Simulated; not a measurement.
# Dielectric response of MgSe (001) films, part 3 of 4

How well do thin rocksalt MgSe (001) films screen a perpendicular field?

Plane-wave DFT, PBEsol, built-in PAW.

So far. Step 8 (Response with the atoms relaxed, 6 atoms, units 3): The induced dipole is that of a conductor 8.42 Å thick. Step 9 (Relaxation, 10 atoms, units 5): The gap is 1.79 eV, with the valence edge 5.30 eV and the conduction edge 3.51 eV under the upper vacuum level.

## 10. Single point, 10 atoms, units 5, field 0.1 V/Å

Input file input.yaml:

```yaml
crystal:
  lattice:
    - [3.86080303, 0.0, 0.0]
    - [0.0, 3.86080303, 0.0]
    - [0.0, 0.0, 28.92]
  atoms:
    - { symbol: Mg, position: [0.5, 0.5, 0.3168161224] }
    - { symbol: Se, position: [0.0, 0.0, 0.3084540551] }
    - { symbol: Mg, position: [0.0, 0.0, 0.4033826172] }
    - { symbol: Se, position: [0.5, 0.5, 0.4069949875] }
    - { symbol: Mg, position: [0.5, 0.5, 0.4999999895] }
    - { symbol: Se, position: [0.0, 0.0, 0.5000000244] }
    - { symbol: Mg, position: [0.0, 0.0, 0.5966173461] }
    - { symbol: Se, position: [0.5, 0.5, 0.593005038] }
    - { symbol: Mg, position: [0.5, 0.5, 0.6831838665] }
    - { symbol: Se, position: [0.0, 0.0, 0.6915459532] }
kpoints:
  mp_grid: { grid: [8, 8, 1] }
hamiltonian:
  xc: pbesol
scf:
  occupations: { method: fixed }
  convergence: { dr2_threshold: 1.0e-10 }
efield:
  axis: 3
  dipole_correction: true
  ramp_position: 0.9647
  ramp_width: 0.0706
  amplitude: 0.1
output:
  write_potential: true
  write_density: true
  volumetric_format: npy
```

Run with:

```bash
$ dft run input.yaml --threads 4 --pin off --max-ram 12288MiB --backend cpu --events-out ev --progress --plain --runs-dir out
```

Numbers of over 12 decimals in the logs are rounded to 6 here.

Output:

```text
[...]
Crystal: 10 atoms, lattice volume = 431.076 Å³
Basis set: ecut = 420 eV, 8497 PW (Γ)
Bands: 78, of which v1, the nominal top of the filled ones, is band 65 counted from 1 (64 counted from 0)
Symmetry: 8 space group operations
k-points: 15 of 64
[...]
k-point 0: bands = [... 61 lower, 0.3865, 0.3865, 0.7636, 0.7636, 2.8585, 3.1820, 3.3831, 4.2098, ... 9 higher]
  k-point 1: bands = [... 61 lower, 0.3782, 0.4209, 0.6378, 0.7665, 3.3839, 3.7244, 3.8545, 4.4951, ... 9 higher]
  k-point 2: bands = [... 61 lower, 0.3297, 0.3870, 0.4947, 0.7434, 4.0666, 4.3153, 4.5804, 4.9139, ... 9 higher]
  k-point 14: bands = [... 61 lower, -1.1241, -1.1241, -0.4347, -0.2047, 2.5400, 2.9637, 3.2961, 4.3363, ... 9 higher]
[key lines of the parts left out:]
SCF converged after 13 iterations
Free energy (F): -36693.159220 eV
Fermi energy:    0.766528 eV
Dipole field:    D = 0.042090 V/Å  (p = 0.100270 e·Å, saw-weighted, corrected)
```

Elapsed: 37 s, on 4 threads of Arm Neoverse N1, shared host; peak memory 1.2 GiB; 2.3 min of CPU time.

The dipole is 0.100 e·Å, and the gap on the mesh 1.773 eV.

## 11. Atoms held, 10 atoms, units 5, field -0.1 V/Å

input.yaml: that of step 10 with these lines changed.

```diff
@@ -28,3 +28,3 @@
   ramp_width: 0.0706
-  amplitude: 0.1
+  amplitude: -0.1
 output:
```

Output:

```text
[...]
Crystal: 10 atoms, lattice volume = 431.076 Å³
Basis set: ecut = 420 eV, 8497 PW (Γ)
Bands: 78, of which v1, the nominal top of the filled ones, is band 65 counted from 1 (64 counted from 0)
Symmetry: 8 space group operations
k-points: 15 of 64
[...]
k-point 0: bands = [... 61 lower, 0.3865, 0.3865, 0.7636, 0.7636, 2.8585, 3.1820, 3.3831, 4.2098, ... 9 higher]
  k-point 1: bands = [... 61 lower, 0.3782, 0.4209, 0.6378, 0.7665, 3.3839, 3.7244, 3.8545, 4.4951, ... 9 higher]
  k-point 2: bands = [... 61 lower, 0.3297, 0.3870, 0.4947, 0.7434, 4.0666, 4.3153, 4.5804, 4.9139, ... 9 higher]
  k-point 14: bands = [... 61 lower, -1.1241, -1.1241, -0.4346, -0.2047, 2.5400, 2.9637, 3.2961, 4.3363, ... 9 higher]
[key lines of the parts left out:]
SCF converged after 13 iterations
Free energy (F): -36693.159220 eV
Fermi energy:    0.766525 eV
Dipole field:    D = -0.042091 V/Å  (p = -0.100273 e·Å, saw-weighted, corrected)
```

Run time: 36 s. Hardware: 4 threads; peak memory 1.2 GiB.

The dipole is -0.100 e·Å, and the gap on the mesh 1.773 eV.

## 12. Response with the atoms held, 10 atoms, units 5

This step: plane-wave DFT, PBEsol, built-in PAW; response to a field along the normal, atoms held.

Local field over the applied field, running mean. From the potentials at -0.1 and 0.1 V/Å; running mean over 2.73 Å, taken twice. Table of local field over applied field by z:

```tsv
z (Å)	local field over applied field
4.5	0.990
5.0	0.974
5.5	0.941
6.0	0.880
6.5	0.791
7.0	0.675
7.5	0.543
8.0	0.411
8.5	0.299
9.0	0.217
9.5	0.166
10.0	0.142
10.5	0.137
11.0	0.141
11.5	0.145
12.0	0.148
12.5	0.149
13.0	0.149
13.5	0.148
14.0	0.147
14.5	0.147
15.0	0.147
15.5	0.148
16.0	0.149
16.5	0.149
17.0	0.147
17.5	0.144
18.0	0.140
18.5	0.137
19.0	0.144
19.5	0.172
20.0	0.228
20.5	0.315
21.0	0.432
21.5	0.565
22.0	0.695
22.5	0.807
23.0	0.892
23.5	0.947
24.0	0.978
24.5	0.991
```

The induced dipole is that of a conductor 12.17 Å thick.

## 13. Relaxing in the field, 10 atoms, units 5, field 0.05 V/Å

This step: plane-wave DFT, PBEsol, built-in PAW.

The same pair of relaxations in the field for this thickness.

input.yaml: that of step 11 with these lines changed.

```diff
@@ -26,5 +26,8 @@
   dipole_correction: true
-  ramp_position: 0.9647
-  ramp_width: 0.0706
-  amplitude: -0.1
+  ramp_position: 0.97
+  ramp_width: 0.06
+  amplitude: 0.05
+relax:
+  f_tol: 0.0006
+  max_steps: 70
 output:
```

Output:

```text
[...]
Crystal: 10 atoms, lattice volume = 431.076 Å³
Basis set: ecut = 420 eV, 8497 PW (Γ), exchange–correlation on 54×54×400 points (8 copies of the dense FFT grid, shifted against one another)
Bands: 78, of which v1, the nominal top of the filled ones, is band 65 counted from 1 (64 counted from 0)
Symmetry: 8 space group operations
k-points: 15 of 64
[...]
- { symbol: Se, position: [0, 0.0, 0.308317] }
    - { symbol: Mg, position: [0, 0.0, 0.403395] }
    - { symbol: Se, position: [0.5, 0.5, 0.406947] }
    - { symbol: Mg, position: [0.5, 0.5, 0.500060] }
    - { symbol: Se, position: [0, 0.0, 0.499937] }
    - { symbol: Mg, position: [0, 0.0, 0.596701] }
    - { symbol: Se, position: [0.5, 0.5, 0.593009] }
    - { symbol: Mg, position: [0.5, 0.5, 0.683286] }
    - { symbol: Se, position: [0, 0.0, 0.691515] }
[key lines of the parts left out:]
SCF converged after 8 iterations
Free energy (F): -36693.155598 eV
Fermi energy:    0.760524 eV
Dipole field:    D = 0.023270 V/Å  (p = 0.055437 e·Å, saw-weighted, corrected)
```

Elapsed: 69 s, on 4 threads; peak memory 1.1 GiB.

No atom moved by 0.005 Å in the relaxation.

The relaxation took 3 steps and lowered the energy by 1.4e-4 eV; the largest force on the free atoms ends at 4.2e-4 eV/Å.

The dipole is 0.0554 e·Å, and the gap on the mesh 1.791 eV.

## 14. Relaxing in the field, 10 atoms, units 5, field -0.05 V/Å

The opposite sign, again from the field-free geometry; the difference of the two cancels what relaxes without a field.

input.yaml: that of step 13 with these lines changed.

```diff
@@ -28,3 +28,3 @@
   ramp_width: 0.06
-  amplitude: 0.05
+  amplitude: -0.05
 relax:
```

Output:

```text
[...]
Crystal: 10 atoms, lattice volume = 431.076 Å³
Basis set: ecut = 420 eV, 8497 PW (Γ), exchange–correlation on 54×54×400 points (8 copies of the dense FFT grid, shifted against one another)
Bands: 78, of which v1, the nominal top of the filled ones, is band 65 counted from 1 (64 counted from 0)
Symmetry: 8 space group operations
k-points: 15 of 64
[...]
- { symbol: Se, position: [0, 0.0, 0.308485] }
    - { symbol: Mg, position: [0, 0.0, 0.403299] }
    - { symbol: Se, position: [0.5, 0.5, 0.406991] }
    - { symbol: Mg, position: [0.5, 0.5, 0.499940] }
    - { symbol: Se, position: [0, 0.0, 0.500063] }
    - { symbol: Mg, position: [0, 0.0, 0.596605] }
    - { symbol: Se, position: [0.5, 0.5, 0.593053] }
    - { symbol: Mg, position: [0.5, 0.5, 0.683167] }
    - { symbol: Se, position: [0, 0.0, 0.691683] }
[key lines of the parts left out:]
SCF converged after 8 iterations
Free energy (F): -36693.155598 eV
Fermi energy:    0.760524 eV
Dipole field:    D = -0.023270 V/Å  (p = -0.055437 e·Å, saw-weighted, corrected)
```

Elapsed: 69 s, on 4 threads; peak memory 1.1 GiB.

No atom moved by 0.005 Å in the relaxation.

The relaxation took 3 steps and lowered the energy by 1.4e-4 eV; the largest force on the free atoms ends at 4.2e-4 eV/Å.

The dipole is -0.0554 e·Å, and the gap on the mesh 1.791 eV.

## 15. Response with the atoms relaxed, 10 atoms, units 5

This step: plane-wave DFT, PBEsol, built-in PAW; response to a field along the normal, atoms relaxed.

Local field over the applied field, running mean. From the potentials at -0.05 and 0.05 V/Å; running mean over 2.73 Å, taken twice. Table of local field over applied field by z:

z (Å), local field over applied field and a bar:
```
      4.5      0.989 ##############################
      5.0      0.969 #############################
      5.5      0.918 ############################
      6.0      0.858 ##########################
      6.5      0.774 #######################
      7.0      0.643 ###################
      7.5      0.502 ###############
      8.0      0.372 ###########
      8.5      0.271 ########
      9.0      0.152 ####
      9.5      0.077 ##
     10.0      0.041 #
     10.5      0.033 #
     11.0      0.015 
     11.5      0.017 
     12.0      0.044 #
     12.5      0.057 #
     13.0      0.063 ##
     13.5      0.065 ##
     14.0      0.075 ##
     14.5      0.071 ##
     15.0      0.075 ##
     15.5      0.063 ##
     16.0      0.063 ##
     16.5      0.054 #
     17.0      0.040 #
     17.5      0.013 
     18.0      0.019 
     18.5      0.034 #
     19.0      0.045 #
     19.5      0.085 ##
     20.0      0.170 #####
     20.5      0.289 ########
     21.0      0.389 ############
     21.5      0.526 ################
     22.0      0.665 ####################
     22.5      0.791 ########################
     23.0      0.867 ##########################
     23.5      0.929 ############################
     24.0      0.974 #############################
     24.5      0.991 ##############################
```

The induced dipole is that of a conductor 13.46 Å thick.

## 16. Relaxing the slab, 16 atoms, units 8

This step: plane-wave DFT, PBEsol, built-in PAW.

System of this step: MgSe (001), 8 units. The cell holds 16 atoms: 8 Mg and 8 Se. Cell: a = 3.861 Å, b = 3.861 Å, c = 37.110 Å, α = 90.0°, β = 90.0°, γ = 90.0°. It derives from MgSe (rocksalt MgSe). Vacuum lies along c.

The next thickness, treated alike, so that differences show the interior and the faces cancel.

Input file input.yaml:

```yaml
crystal:
  lattice:
    - [3.86080303, 0.0, 0.0]
    - [0.0, 3.86080303, 0.0]
    - [0.0, 0.0, 37.11]
  atoms:
    - { symbol: Mg, position: [0.5, 0.5, 0.2425222312] }
    - { symbol: Se, position: [0.0, 0.0, 0.2425222312] }
    - { symbol: Mg, position: [0.0, 0.0, 0.316087308] }
    - { symbol: Se, position: [0.5, 0.5, 0.316087308] }
    - { symbol: Mg, position: [0.5, 0.5, 0.3896523848] }
    - { symbol: Se, position: [0.0, 0.0, 0.3896523848] }
    - { symbol: Mg, position: [0.0, 0.0, 0.4632174616] }
    - { symbol: Se, position: [0.5, 0.5, 0.4632174616] }
    - { symbol: Mg, position: [0.5, 0.5, 0.5367825384] }
    - { symbol: Se, position: [0.0, 0.0, 0.5367825384] }
    - { symbol: Mg, position: [0.0, 0.0, 0.6103476152] }
    - { symbol: Se, position: [0.5, 0.5, 0.6103476152] }
    - { symbol: Mg, position: [0.5, 0.5, 0.683912692] }
    - { symbol: Se, position: [0.0, 0.0, 0.683912692] }
    - { symbol: Mg, position: [0.0, 0.0, 0.7574777688] }
    - { symbol: Se, position: [0.5, 0.5, 0.7574777688] }
kpoints:
  mp_grid: { grid: [8, 8, 1] }
hamiltonian:
  xc: pbesol
scf:
  occupations: { method: fixed }
  convergence: { dr2_threshold: 1.0e-09 }
efield:
  axis: 3
  dipole_correction: true
  ramp_position: 0.97
  ramp_width: 0.06
relax:
  f_tol: 0.003
  max_steps: 100
output:
  eigenvalues: true
  dos: { projected: true, e_range: [-7, 7] }
  write_potential: true
  write_density: true
  volumetric_format: npy
checkpoint:
  write: rel8.run
  compress: false
  write_wavefunctions: false
```

Output:

```text
[...]
Crystal: 16 atoms, lattice volume = 553.154 Å³
Basis set: ecut = 420 eV, 10901 PW (Γ), exchange–correlation on 54×54×500 points (8 copies of the dense FFT grid, shifted against one another)
Bands: 125, of which v1, the nominal top of the filled ones, is band 104 counted from 1 (103 counted from 0)
Symmetry: 8 space group operations
k-points: 15 of 64
[...]
- { symbol: Mg, position: [0.500000, 0.500000, 0.537239] }
    - { symbol: Se, position: [0, 0.0, 0.536347] }
    - { symbol: Mg, position: [0, 0.0, 0.609081] }
    - { symbol: Se, position: [0.500000, 0.500000, 0.610604] }
    - { symbol: Mg, position: [0.500000, 0.500000, 0.685763] }
    - { symbol: Se, position: [0, 0.0, 0.682265] }
    - { symbol: Mg, position: [0, 0.0, 0.752593] }
    - { symbol: Se, position: [0.500000, 0.500000, 0.759462] }
[key lines of the parts left out:]
SCF converged after 7 iterations
Free energy (F): -58709.514715 eV
Fermi energy:    2.318459 eV
Dipole field:    D = 0.000000 V/Å  (p = 0.000001 e·Å, saw-weighted, corrected)
Work function:   Φ+ = 5.2309 eV   Φ− = 5.2309 eV
```

Wall time 6.1 min (4 threads); peak memory 1.9 GiB.

Step by step:

```tsv
step	energy less that of the first step (eV)	largest force component (eV/Å)
1	0.0000	0.5797
2	-0.1231	0.2707
3	-0.1450	0.0360
4	-0.1455	0.0150
5	-0.1456	0.0008
```

The run keeps the 8 symmetry operations that it works with, so distortions that break them were not tested.

The atoms that moved most (Å):

```tsv
atom	dx	dy	dz	length
Mg15	0.000	0.000	-0.181	0.181
Mg1	0.000	0.000	0.181	0.181
Se2	0.000	0.000	-0.074	0.074
Se16	0.000	0.000	0.074	0.074
Mg3	0.000	0.000	-0.069	0.069
Mg13	0.000	0.000	0.069	0.069
Se14	0.000	0.000	-0.061	0.061
Se4	0.000	0.000	0.061	0.061
```

Running mean over 2.73 Å of the planar mean; the ramp of the sawtooth is left out. Table of electron's electrostatic potential energy less the highest filled level by z:

```tsv
z (Å)	electron's electrostatic potential energy less the highest filled level (eV)
4	5.23
5	5.23
6	5.16
7	4.07
8	-0.368
9	-2.68
10	-3.05
11	-2.95
12	-2.73
13	-2.47
14	-2.65
15	-2.71
16	-2.84
17	-2.72
18	-2.69
19	-2.68
20	-2.71
21	-2.82
22	-2.72
23	-2.65
24	-2.46
25	-2.72
26	-2.91
27	-3.15
28	-2.73
29	-0.881
30	3.75
31	5.13
32	5.22
33	5.23
```

The relaxation took 5 steps and lowered the energy by 0.15 eV; the largest force on the free atoms ends at 7.6e-4 eV/Å.

The gap is 1.79 eV, with the valence edge 5.23 eV and the conduction edge 3.44 eV under the upper vacuum level.

## 17. Single point, 16 atoms, units 8, field 0.1 V/Å

Input file input.yaml:

```yaml
crystal:
  lattice:
    - [3.86080303, 0.0, 0.0]
    - [0.0, 3.86080303, 0.0]
    - [0.0, 0.0, 37.11]
  atoms:
    - { symbol: Mg, position: [0.5, 0.5, 0.2474066832] }
    - { symbol: Se, position: [0.0, 0.0, 0.2405381872] }
    - { symbol: Mg, position: [0.0, 0.0, 0.3142365604] }
    - { symbol: Se, position: [0.5, 0.5, 0.3177351341] }
    - { symbol: Mg, position: [0.5, 0.5, 0.3909193664] }
    - { symbol: Se, position: [0.0, 0.0, 0.3893958032] }
    - { symbol: Mg, position: [0.0, 0.0, 0.4627605809] }
    - { symbol: Se, position: [0.5, 0.5, 0.4636532641] }
    - { symbol: Mg, position: [0.5, 0.5, 0.537239417] }
    - { symbol: Se, position: [0.0, 0.0, 0.5363467434] }
    - { symbol: Mg, position: [0.0, 0.0, 0.609080631] }
    - { symbol: Se, position: [0.5, 0.5, 0.6106041995] }
    - { symbol: Mg, position: [0.5, 0.5, 0.6857634374] }
    - { symbol: Se, position: [0.0, 0.0, 0.6822648658] }
    - { symbol: Mg, position: [0.0, 0.0, 0.7525933142] }
    - { symbol: Se, position: [0.5, 0.5, 0.7594618123] }
kpoints:
  mp_grid: { grid: [8, 8, 1] }
hamiltonian:
  xc: pbesol
scf:
  occupations: { method: fixed }
  convergence: { dr2_threshold: 1.0e-10 }
efield:
  axis: 3
  dipole_correction: true
  ramp_position: 0.97
  ramp_width: 0.06
  amplitude: 0.1
output:
  write_potential: true
  write_density: true
  volumetric_format: npy
```

Output:

```text
[...]
Crystal: 16 atoms, lattice volume = 553.154 Å³
Basis set: ecut = 420 eV, 10901 PW (Γ)
Bands: 125, of which v1, the nominal top of the filled ones, is band 104 counted from 1 (103 counted from 0)
Symmetry: 8 space group operations
k-points: 15 of 64
[...]
k-point 0: bands = [... 100 lower, 2.1117, 2.1117, 2.3388, 2.3388, 4.2386, 4.4607, 4.7452, 4.8459, ... 17 higher]
  k-point 1: bands = [... 100 lower, 2.1188, 2.1239, 2.2279, 2.3347, 4.7280, 4.9978, 5.2152, 5.4201, ... 17 higher]
  k-point 2: bands = [... 100 lower, 1.9526, 1.9793, 2.1283, 2.2917, 5.4387, 5.6539, 5.8548, 6.0646, ... 17 higher]
  k-point 14: bands = [... 100 lower, 0.4992, 0.4992, 1.0138, 1.2790, 4.0035, 4.2070, 4.6443, 4.6520, ... 17 higher]
[key lines of the parts left out:]
SCF converged after 14 iterations
Free energy (F): -58709.522685 eV
Fermi energy:    2.338793 eV
Dipole field:    D = 0.051513 V/Å  (p = 0.157471 e·Å, saw-weighted, corrected)
```

The job ended after 95 s (4 threads; peak memory 2.1 GiB; 6.1 min of CPU time).

The dipole is 0.157 e·Å, and the gap on the mesh 1.665 eV.

## 18. Atoms held, 16 atoms, units 8, field -0.1 V/Å

input.yaml: that of step 17 with these lines changed.

```diff
@@ -34,3 +34,3 @@
   ramp_width: 0.06
-  amplitude: 0.1
+  amplitude: -0.1
 output:
```

Output:

```text
[...]
Crystal: 16 atoms, lattice volume = 553.154 Å³
Basis set: ecut = 420 eV, 10901 PW (Γ)
Bands: 125, of which v1, the nominal top of the filled ones, is band 104 counted from 1 (103 counted from 0)
Symmetry: 8 space group operations
k-points: 15 of 64
[...]
k-point 0: bands = [... 100 lower, 2.1117, 2.1117, 2.3388, 2.3388, 4.2386, 4.4607, 4.7451, 4.8459, ... 17 higher]
  k-point 1: bands = [... 100 lower, 2.1188, 2.1239, 2.2279, 2.3347, 4.7280, 4.9978, 5.2152, 5.4201, ... 17 higher]
  k-point 2: bands = [... 100 lower, 1.9527, 1.9793, 2.1283, 2.2917, 5.4387, 5.6539, 5.8548, 6.0646, ... 17 higher]
  k-point 14: bands = [... 100 lower, 0.4992, 0.4992, 1.0138, 1.2790, 4.0035, 4.2069, 4.6442, 4.6521, ... 17 higher]
[key lines of the parts left out:]
SCF converged after 14 iterations
Free energy (F): -58709.522685 eV
Fermi energy:    2.338797 eV
Dipole field:    D = -0.051512 V/Å  (p = -0.157469 e·Å, saw-weighted, corrected)
```

Wall time 95 s (4 threads); peak memory 2.1 GiB.

The dipole is -0.157 e·Å, and the gap on the mesh 1.665 eV.

## 19. Response with the atoms held, 16 atoms, units 8

This step: plane-wave DFT, PBEsol, built-in PAW; response to a field along the normal, atoms held.

Local field over the applied field, running mean. From the potentials at -0.1 and 0.1 V/Å; running mean over 2.73 Å, taken twice. Table of local field over applied field by z:

```tsv
z (Å)	local field over applied field
5	0.975
6	0.882
7	0.678
8	0.415
9	0.219
10	0.143
11	0.140
12	0.147
13	0.149
14	0.148
15	0.148
16	0.149
17	0.150
18	0.149
19	0.149
20	0.150
21	0.149
22	0.148
23	0.148
24	0.149
25	0.148
26	0.141
27	0.140
28	0.205
29	0.388
30	0.650
31	0.865
32	0.969
```

The induced dipole is that of a conductor 19.12 Å thick.

## 20. Field on, atoms free, 16 atoms, units 8, field 0.05 V/Å

This step: plane-wave DFT, PBEsol, built-in PAW.

The same pair of relaxations in the field for this thickness.

input.yaml: that of step 18 with these lines changed.

```diff
@@ -34,3 +34,6 @@
   ramp_width: 0.06
-  amplitude: -0.1
+  amplitude: 0.05
+relax:
+  f_tol: 0.0006
+  max_steps: 70
 output:
```

Output:

```text
[...]
Crystal: 16 atoms, lattice volume = 553.154 Å³
Basis set: ecut = 420 eV, 10901 PW (Γ), exchange–correlation on 54×54×500 points (8 copies of the dense FFT grid, shifted against one another)
Bands: 125, of which v1, the nominal top of the filled ones, is band 104 counted from 1 (103 counted from 0)
Symmetry: 8 space group operations
k-points: 15 of 64
[...]
- { symbol: Mg, position: [0.500000, 0.500000, 0.537279] }
    - { symbol: Se, position: [0, 0.0, 0.536311] }
    - { symbol: Mg, position: [0, 0.0, 0.609119] }
    - { symbol: Se, position: [0.500000, 0.500000, 0.610561] }
    - { symbol: Mg, position: [0.500000, 0.500000, 0.685797] }
    - { symbol: Se, position: [0, 0.0, 0.682239] }
    - { symbol: Mg, position: [0, 0.0, 0.752632] }
    - { symbol: Se, position: [0.500000, 0.500000, 0.759400] }
[key lines of the parts left out:]
SCF converged after 8 iterations
Free energy (F): -58709.516888 eV
Fermi energy:    2.318783 eV
Dipole field:    D = 0.028446 V/Å  (p = 0.086958 e·Å, saw-weighted, corrected)
```

Wall time 2.9 min (4 threads); peak memory 1.8 GiB.

The relaxation took 3 steps and lowered the energy by 2.1e-4 eV; the largest force on the free atoms ends at 5.2e-4 eV/Å.

The dipole is 0.0870 e·Å, and the gap on the mesh 1.774 eV.

(Part 3 of 4 ends here.)

[Logs are printed without paths, hosts, clocks, repeated set-up lines and the standing remarks that a program may print on its own settings, such as how far it seeks lower states.]

[Hosts, paths, dates, database ids (printed as entryN), source tags and the programs' standing remarks are cut or masked in the printed files.]

[Maps of the electrostatic potential energy from the program leave out the sawtooth potential of an applied field or a dipole correction, so their vacuum need not be flat; planar profiles and work functions include it.]
